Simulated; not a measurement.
# Electron–phonon scattering in TaAs (I4_1md), part 2 of 4

Wanted: the electron–phonon coupling λ, α²F(ω) and the phonon-limited resistivity of TaAs (I4_1md), on meshes from cheap to dear.

DFT PBE, scalar-relativistic, plane waves, PAW; PAW set soft_1.

So far. Step 2 (Relaxing cell and atoms): The largest force is now 0.0032 eV/Å and the largest stress component 0.026 GPa. The relaxed cell has a = 3.462, c = 11.742 Å (conventional setting).

## 3. Tight relaxation

Phonons are second derivatives about the minimum, so the remaining forces must be small: the thresholds are tightened.

File input.yaml:

```yaml
crystal:
  lattice:
    - [-1.7311941728, 1.7311941728, 5.870848455]
    - [1.7311941728, -1.7311941728, 5.870848455]
    - [1.7311941728, 1.7311941728, -5.870848455]
  atoms:
    - { symbol: Ta, position: [0.5001468438, 1.0001468438, 0.5] }
    - { symbol: Ta, position: [0.7501468438, 0.7501468438, 0.0] }
    - { symbol: As, position: [0.0824525762, 0.5824525762, 0.5] }
    - { symbol: As, position: [0.3324525762, 0.3324525762, 0.0] }
kpoints:
  mp_grid: { grid: [12, 12, 12] }
hamiltonian:
  xc: pbe
  pseudopotentials: { kind: paw, paw: { folder: soft_1 } }
scf:
  occupations: { method: methfessel_paxton, width: 0.2 }
output:
  forces: true
  stress: true
  eigenvalues: true
relax:
  adjacent_minimum: "off"
  f_tol: 0.001
  max_steps: 60
  cell: { stress_tol: 0.01 }
```

Command:

```
$ dft run input.yaml --threads 4 --pin off --max-ram 12288MiB --backend cpu --events-out ev --progress --plain --runs-dir out
```

Numbers of over 12 decimals in the logs are rounded to 6 here.

The program printed:

```text
[the first part of the log is left out]
  E_vpaw       = -432.589213  (= ΣTr[D̂ρ^β])
  E_aug_tail   = 0.000202  (compensation charges beyond the density's cutoff)
  E_ewald      = -6176.857150
  E_smearing   = 0.001843  (= −TS)
  E_closure    = 0.000000  (closes the sum)
  Σ components = -29580.932519   (vs F -29580.932519, Δ=0.00e0)
--- Forces (eV/Å), atoms counted from 1 ---
  atom   1  Ta     0.00000000     0.00000000    -0.00006412
  atom   2  Ta    -0.00000000    -0.00000000    -0.00006412
[...]
P = ⅓ Tr σ = -0.0007 GPa (-0.007 kbar)
--- Band table (eV; the first three rows and the last of 163) ---
[...]
--- Relaxed structure (3 steps of the walk, 3 accepted, 1 SCFs on fresh bases) ---
[...]
cell:  # Å, volume = 70.3806 Å³
    - [-1.731226, 1.731226, 5.870639]
    - [1.731226, -1.731226, 5.870639]
    - [1.731226, 1.731226, -5.870639]
  atoms:
    - { symbol: Ta, position: [0.500161, 1.000161, 0.500000] }
    - { symbol: Ta, position: [0.750161, 0.750161, 0] }
    - { symbol: As, position: [0.082439, 0.582439, 0.500000] }
    - { symbol: As, position: [0.332439, 0.332439, 0] }
```

Run time: 24 s. Hardware: 4 threads of Intel Xeon Platinum 8488C (Sapphire Rapids), shared host; peak memory 0.63 GiB.

Little changed from the start: no atom moved by 0.005 Å and no cell edge by 0.1 %.

Numbers from this step:

- pressure: -7.00e-4 GPa

The largest force is now 6.4e-5 eV/Å and the largest stress component 0.0016 GPa, small enough for phonons.

## 4. Phonons by linear response: q 2×2×2, k 6×6×6

Couplings are defined for a stable lattice alone, so phonons come first.

File input.yaml:

```yaml
crystal:
  lattice:
    - [-1.7312261078, 1.7312261078, 5.8706390843]
    - [1.7312261078, -1.7312261078, 5.8706390843]
    - [1.7312261078, 1.7312261078, -5.8706390843]
  atoms:
    - { symbol: Ta, position: [0.5001605759, 1.0001605759, 0.5] }
    - { symbol: Ta, position: [0.7501605759, 0.7501605759, 0.0] }
    - { symbol: As, position: [0.0824388441, 0.5824388441, 0.5] }
    - { symbol: As, position: [0.3324388441, 0.3324388441, 0.0] }
kpoints:
  mp_grid: { grid: [6, 6, 6] }
hamiltonian:
  xc: pbe
  pseudopotentials: { kind: paw, paw: { folder: soft_1 } }
scf:
  occupations: { method: methfessel_paxton, width: 0.2 }
output:
  eigenvalues: true
phonons:
  method: dfpt
  qmesh: [2, 2, 2]
  temperatures: { t_max: 1000, t_step: 50 }
  qpath:
    path:
      - [[0.0, 0.0, 0.0], [0.0, 0.0, 0.5], [0.25, 0.25, 0.25], [0.0, 0.5, 0.0], [0.0, 0.0, 0.0], [0.5, 0.5, -0.5], [0.27174087, 0.72825913, -0.27174087]]
      - [[-0.27174087, 0.27174087, 0.27174087], [0.0, 0.0, 0.0]]
      - [[0.0, 0.0, 0.5], [-0.04348173, 0.04348173, 0.5]]
      - [[0.5, 0.5, -0.04348173], [0.5, 0.5, -0.5]]
    npoints: 10
```

The program printed:

```text
Warning: phonons: the dynamical matrix that this run interpolates holds no multipole term above the dipole-dipole one, and a site of this crystal is no centre of inversion, so its interpolated transverse optical and acoustic branches and sound speeds can stay off near Gamma, and the density of states and the thermodynamics with them. What a run solves at a wave vector of phonons.qpoints, Gamma apart, where the deck admits one, is free of this, and under fd what a larger phonons.supercell samples
[...]
Crystal: 4 atoms, lattice volume = 70.381 Å³
Basis set: ecut = 420 eV, 1395 PW (Γ), exchange–correlation on 96×96×96 points (8 copies of the dense FFT grid, shifted against one another)
Bands: 34, of which v1, the nominal top of the filled ones, is band 28 counted from 1 (27 counted from 0)
Symmetry: 8 space group operations
k-points: 30 of 216 (time reversal used)
[...]
SCF iter   1: F=—  HF=-29581.332995 eV  |F-HF|=—  |Δ(HF+E_count)|=         —  Δρ=4.26e-2  dr2=1.42e0  ethr=3.10e-3  ⟨swp⟩=5.0  Hψ=3457  notcnv=0
[...]
SCF iter  11: F=-29580.910312 eV  HF=-29580.910312 eV  |F-HF|=1.82e-11  |Δ(HF+E_count)|=  2.91e-11  S|Δr|=    0.00e0  Δρ=7.51e-8  dr2=1.86e-12  ethr=1.00e-12  ⟨swp⟩=10.6  Hψ=5389  notcnv=0
SCF 1 converged in 11 iterations: F = -29580.910312 eV  dr2 = 1.86e-12
[...]
SCF iter   1: F=—  HF=-29580.910355 eV  |F-HF|=—  |Δ(HF+E_count)|=         —  Δρ=3.19e-7  dr2=6.64e-11  ethr=4.19e-8  ⟨swp⟩=3.1  Hψ=6591  notcnv=0
eigensolver tolerance schedule: the retry pair's looser diagonalisation over-reported the residual by 352886.91 of it (diagonalisation noise at an unbounded share of the residual, at the tolerance the schedule requests for it); recorded, not acted on — ethr = c·dr2/N_el stays at c = 1.0e-1
[...]
SCF iter   2: F=—  HF=-29580.910312 eV  |F-HF|=—  |Δ(HF+E_count)|=   4.29e-5  S|Δr|=    0.00e0  Δρ=1.33e-7  dr2=1.00e-11  ethr=1.00e-12  ⟨swp⟩=3.3  Hψ=5027  notcnv=0
SCF iter   3: F=-29580.910312 eV  HF=-29580.910312 eV  |F-HF|=3.64e-12  |Δ(HF+E_count)|=  7.28e-12  S|Δr|=    0.00e0  Δρ=9.68e-8  dr2=5.55e-12  ethr=1.00e-12  ⟨swp⟩=2.3  Hψ=1934  notcnv=0
SCF 2 converged in 3 iterations: F = -29580.910312 eV  dr2 = 5.55e-12
k-points: 68 of 216 (irreducible under 2 space group operations, time reversal used)
[...]
SCF iter   6: F=-29580.911208 eV  HF=-29580.911208 eV  |F-HF|=1.46e-11  |Δ(HF+E_count)|=  2.91e-11  Δρ=3.90e-7  dr2=7.74e-11  ethr=1.00e-12  ⟨swp⟩=7.2  Hψ=8954  notcnv=0
SCF 3 converged in 6 iterations: F = -29580.911208 eV  dr2 = 7.74e-11
NSCF: frozen V_eff on 68 k-points
[...]
DFPT response loops at Γ: preconditioner auto → Resta (q_TF=auto, 2.626 Å⁻¹)  ε∞=23.8 (no band partly filled); β = 1.00, the filter's whole step (`scf.mixing.beta` (0.50) is not read by the response loops at its default; to damp them type it under 1.00, their step now; it binds the ground state too); Broyden in place of MSR1
k-points: 476 of 1728 (irreducible under 2 space group operations, time reversal used)
[...]
SCF iter   7: F=-29580.932674 eV  HF=-29580.932674 eV  |F-HF|=1.46e-11  |Δ(HF+E_count)|=  5.82e-11  Δρ=1.67e-7  dr2=1.52e-11  ethr=1.00e-12  ⟨swp⟩=8.4  Hψ=58548  notcnv=0
SCF 4 converged in 7 iterations: F = -29580.932674 eV  dr2 = 1.52e-11
[...]
DFPT response loops at q = (0, 0, 0) (fractional): preconditioner auto → Kerker (q_TF=auto, 2.626 Å⁻¹) (partly filled bands, converged f_vac=0.000); β = 1.00, the filter's whole step (`scf.mixing.beta` (0.50) is not read by the response loops under this deck's `scf.mixing.preconditioner`; to damp them name `kerker` or `kerker_dos`, under which they read `scf.mixing.beta`, and type it under 1.00, their step now; both keys bind the ground state too); Broyden in place of MSR1
[...]
SCF converged after 11 iterations
Stability not checked: this state was not tested for a lower state beside it, because cold or Methfessel-Paxton smearing, or corrected tetrahedra, fill the levels in a way that the test cannot read (fill_not_monotonic; see scf.lower_state_search)
Free energy (F): -29580.910312 eV
[...]
Internal energy: -29580.911803 eV  (E = F + TS)
E sigma→0 (E₀):  -29580.910685 eV
Entropy (-TS):   0.001491 eV (0.373 meV/atom)
Fermi energy:    16.423566 eV
Step filling:    the computed levels leave a gap of 0.1064 eV = 0.5 smearing widths at the electron count; against every level under it full and every level over it empty, smearing changes F+E_penalty+E_count by +0.901 meV and its σ→0 estimate by +0.529 meV
[...]
--- Band table (eV; the first three rows and the last of 30) ---
  k-point 0: bands = [... 24 lower, 14.1269, 14.5341, 14.7980, 14.7980, 17.3160, 17.9785, 18.7471, 19.4568, ... 2 higher]
  k-point 1: bands = [... 24 lower, 13.3321, 14.6414, 15.4057, 15.5545, 16.7567, 16.8188, 18.6009, 19.2797, ... 2 higher]
  k-point 2: bands = [... 24 lower, 12.4914, 13.7607, 15.3703, 15.5931, 17.3570, 18.3887, 18.4154, 19.7629, ... 2 higher]
  k-point 29: bands = [... 24 lower, 13.6853, 13.6853, 15.4727, 15.4727, 17.6288, 17.6288, 18.7046, 18.7046, ... 2 higher]
--- Phonons (Γ-DFPT): 6 representative perturbations + reference (Σ response iterations 18) ---
  ASR residual: 3.904e-5 → 0.000e0 eV/Å²; symmetrization residual: 7.186e-6 eV/Å²
  ASR residual per site (eV/Å²): 2.61e-5 2.61e-5 3.90e-5 3.90e-5
  Γ frequencies (cm⁻¹): 0.00 0.00 0.00 118.59 118.59 159.97 223.09 223.09 239.55 239.55 243.55 249.94
--- Phonons (arbitrary-q DFPT): 4 irreducible q on the 2×2×2 mesh ---
  q = [0.0000, 0.0000, 0.0000] (star 1, of the zone-centre solve; hermiticity 9.50e-7, symmetrization 1.25e-13): -0.00 -0.00 0.00 118.59 118.59 159.97 223.09 223.09 239.55 239.55 243.55 249.94
  q = [0.0000, 0.0000, -0.5000] (star 2, 6 solved perturbations on 68 of 216 k-point pairs; hermiticity 9.71e-7, symmetrization 5.36e-13): 96.41 96.41 111.18 111.18 143.43 143.43 221.18 221.18 244.65 244.65 269.05 269.05
[...]
sum rule: each row above includes the acoustic sum rule's correction from the zone centre's row sums; it moved no ω² by more than (0.38 cm⁻¹)²
  mesh force constants: q→R imaginary residual 5.90e-18; ASR residual 3.904e-5 → 0.000e0 eV/Å²; symmetrization residual 1.066e-14 eV/Å²
  interpolated dispersion: 94 rows × 12 modes
  density of states and harmonic sums: on the 20×20×26 q-mesh, interpolated from the force constants of a 2×2×2 supercell (no non-analytic term)
  largest difference from the sums on the solved wave vectors: F 7.83e-2 eV, S 1.11e-4 and C_V 3.23e-5 eV/K
  zero-point energy: 0.132527 eV/cell   skipped modes (ω ≤ 0): 3   left out of the sums: 2.40e-5 of the cell's modes: C_V's classical limit lies that fraction below 3 k_B per atom; for a crystal, a wire or a layer, F and S can be off by more, and a phonons.interpolated_qmesh denser along its periods is the remedy for the sampling
```

It took 3.4 min on 4 threads; peak memory 1.2 GiB.

This step gave:

| Quantity | Value |
| --- | --- |
| gap by band count | 0.1064 eV |
| metallic on mesh | no |
| gap on the k-mesh | 0.1064 eV |
| direct gap on mesh | 0.1797 eV |
| VBM k | 0.1667, -0.5, -0.5 |
| CBM k | 0.1667, -0.3333, 0.3333 |
| zero point energy | 0.1325 eV/cell |
| share of imaginary modes in the plain interpolation between solved wavevectors | 0 |
| highest frequency, solved or plainly interpolated | 273.8 cm⁻¹ |
| Debye temperature (second moment) | 352 K |

Solved on the 2×2×2 mesh alone; all other wavevectors are interpolated. The phonon branches at the labelled points (cm⁻¹):

```
     point  branch 1  branch 2  branch 3  branch 4  branch 9  branch 10  branch 11  branch 12
         Γ         0         0         0       119       240        240        244        250
   halfway        85        86       129       132       228        244        253        268
         X        96        96       111       111       245        245        269        269
   halfway        96        96       112       112       245        245        269        269
         P        96        96       113       113       245        245        269        269
   halfway       102       113       120       123       235        241        256        272
         N        97       120       122       146       232        243        249        270
   halfway        69        91       108       117       235        241        252        258
         Γ         0         0         0       119       240        240        244        250
   halfway        38        38        60       114       242        243        243        247
         M        59        59       106       106       243        243        246        246
   halfway        79        86       100       127       234        246        247        257
         S        96       105       136       146       233        243        248        269
jump to S0        96       105       136       146       233        243        248        269
   halfway        75        96       111       120       235        240        253        260
         Γ         0         0         0       119       240        240        244        250
 jump to X        96        96       111       111       245        245        269        269
   halfway        97        97       112       112       244        244        269        269
         R        97        97       113       113       244        244        269        269
 jump to G        97        97       113       113       244        244        269        269
   halfway        97        97       109       109       238        238        257        257
         M        59        59       106       106       243        243        246        246
```

Lowest modes at the softest wavevector of the mesh. The modes at q = (0.500, 0.500, 0.500) (shares of kinetic energy by element, %):

```
mode  frequency (cm⁻¹)  Ta %  As %
   1              59.0    73    27
   2              59.0    73    27
   3             105.7    73    27
   4             105.7    73    27
   5             111.7    83    17
   6             111.7    83    17
```

Displacements in mode 2 (59.0 cm⁻¹), the largest set to 1, in the home cell (x, y, z of the real part, then of the imaginary part):
```
Ta1  0.19 -0.87  0.00 -0.09 -0.02  0.00
Ta2 -0.17 -1.00  0.00  0.08 -0.02  0.00
As3 -0.16  0.92  0.00  0.08  0.02  0.00
As4  0.18  0.83  0.00 -0.08  0.01  0.00
```

Displacements in mode 4 (105.7 cm⁻¹), the largest set to 1, in the home cell:
```
Ta1  0.00  0.96  0.00
Ta2  0.00 -0.68  0.00
As3  0.00 -0.50  0.00
As4  0.00  1.00  0.00
```

Among the solved wavevectors the lowest mode, translations apart, is 59 cm⁻¹, so these are real on this k mesh.

(Part 2 of 4 ends here.)

[Logs are printed without paths, hosts, clocks, repeated set-up lines and the standing remarks that a program may print on its own settings, such as how far it seeks lower states.]

[Hosts, paths, dates, database ids (printed as entryN), source tags and the programs' standing remarks are cut or masked in the printed files.]
